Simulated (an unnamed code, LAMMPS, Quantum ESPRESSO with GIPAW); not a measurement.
# Separating shift and quadrupolar coupling in 27Al MQMAS of a model aluminosilicate glass

The model is an aluminosilicate glass of 25 atoms, Si3Al4Sr3O15, relaxed by DFT; shifts by GIPAW (PBE, against aqueous Al3+), field gradients by PAW. The triple-quantum MAS spectrum is simulated at 20 T (222.1 MHz, spin 5/2), sheared, with both axes in ppm so that δ_F1 = δ_iso − (10/17) δ_QIS and the centre of gravity δ_F2 = δ_iso + δ_QIS.

```
ridge  atoms  δ_F1 (ppm)  δ_F2 (ppm)
    1      1       90.15       43.92
    2      1       81.43       64.15
    3      1       77.97       62.42
    4      1       70.28       62.51
```

**Question.** Find δ_iso and P_Q for each ridge.

δ_iso = (17 δ_F1 + 10 δ_F2) / 27 and δ_QIS = (17/27)(δ_F2 − δ_F1) = −6000 (P_Q/ν0)² ppm, with P_Q = |C_Q| (1 + η²/3)^½.

```
ridge  δ_iso (ppm)  P_Q (MHz)  surroundings in the model  mean bond (Å)  bridge angle (°)
    1         73.0      15.47                      Al[4]          1.783               172
    2         75.0       9.46                      Al[4]          1.764               134
    3         72.2       8.97                      Al[4]          1.768               134
    4         67.4       6.34                      Al[4]          1.767               141
```

The last columns come from the model and can't be read from the spectrum alone. Sites with P_Q over about 8 MHz are hard to excite and would be weak in a measured spectrum. The shares of structural units belong to this one small cell, cooled at 20 K/ps, and are not those of a real glass; strain and the lack of motion tend to raise C_Q of tetrahedral and modifier sites. Non-bridging oxygen on aluminium is rare in real glasses unless modifiers are in large excess, and a fast quench makes more of it. In tests on four oxide crystals this set-up gave field gradients 4 to 9 % above those of a second PAW code at oxygen, and 6 % below at Al in corundum. The k mesh (2×2×2, shifted) is coarse and was not converged for this cell. The reference line of 27Al has a scatter of 4.0 ppm.

Measured cost of this study's runs, whether or not they are used above (PBE, Sr3Al4Si3O15, 25 atoms, k-mesh 2×2×2), on shared hosts:

| program | run | cutoff | hardware | wall time |
| --- | --- | --- | --- | --- |
| unnamed code | SCF and fields at the nuclei | 420 eV | 4 threads of Arm Neoverse V2 | 7.2 s |

Each time is that of one step. Some steps read the files of earlier runs, which need not all be listed here.

[Logs are printed without paths, hosts, clocks, repeated set-up lines and the standing remarks that a program may print on its own settings, such as how far it seeks lower states.]

[Hosts, paths, dates, database ids (printed as entryN), source tags and the programs' standing remarks are cut or masked in the printed files.]

[Where a shifted k mesh is named, it is that of the shielding runs; field gradients and relaxations by the unnamed code can have run on the unshifted mesh.]

[This study's Quantum ESPRESSO runs used a patched development version (8.0dev).]
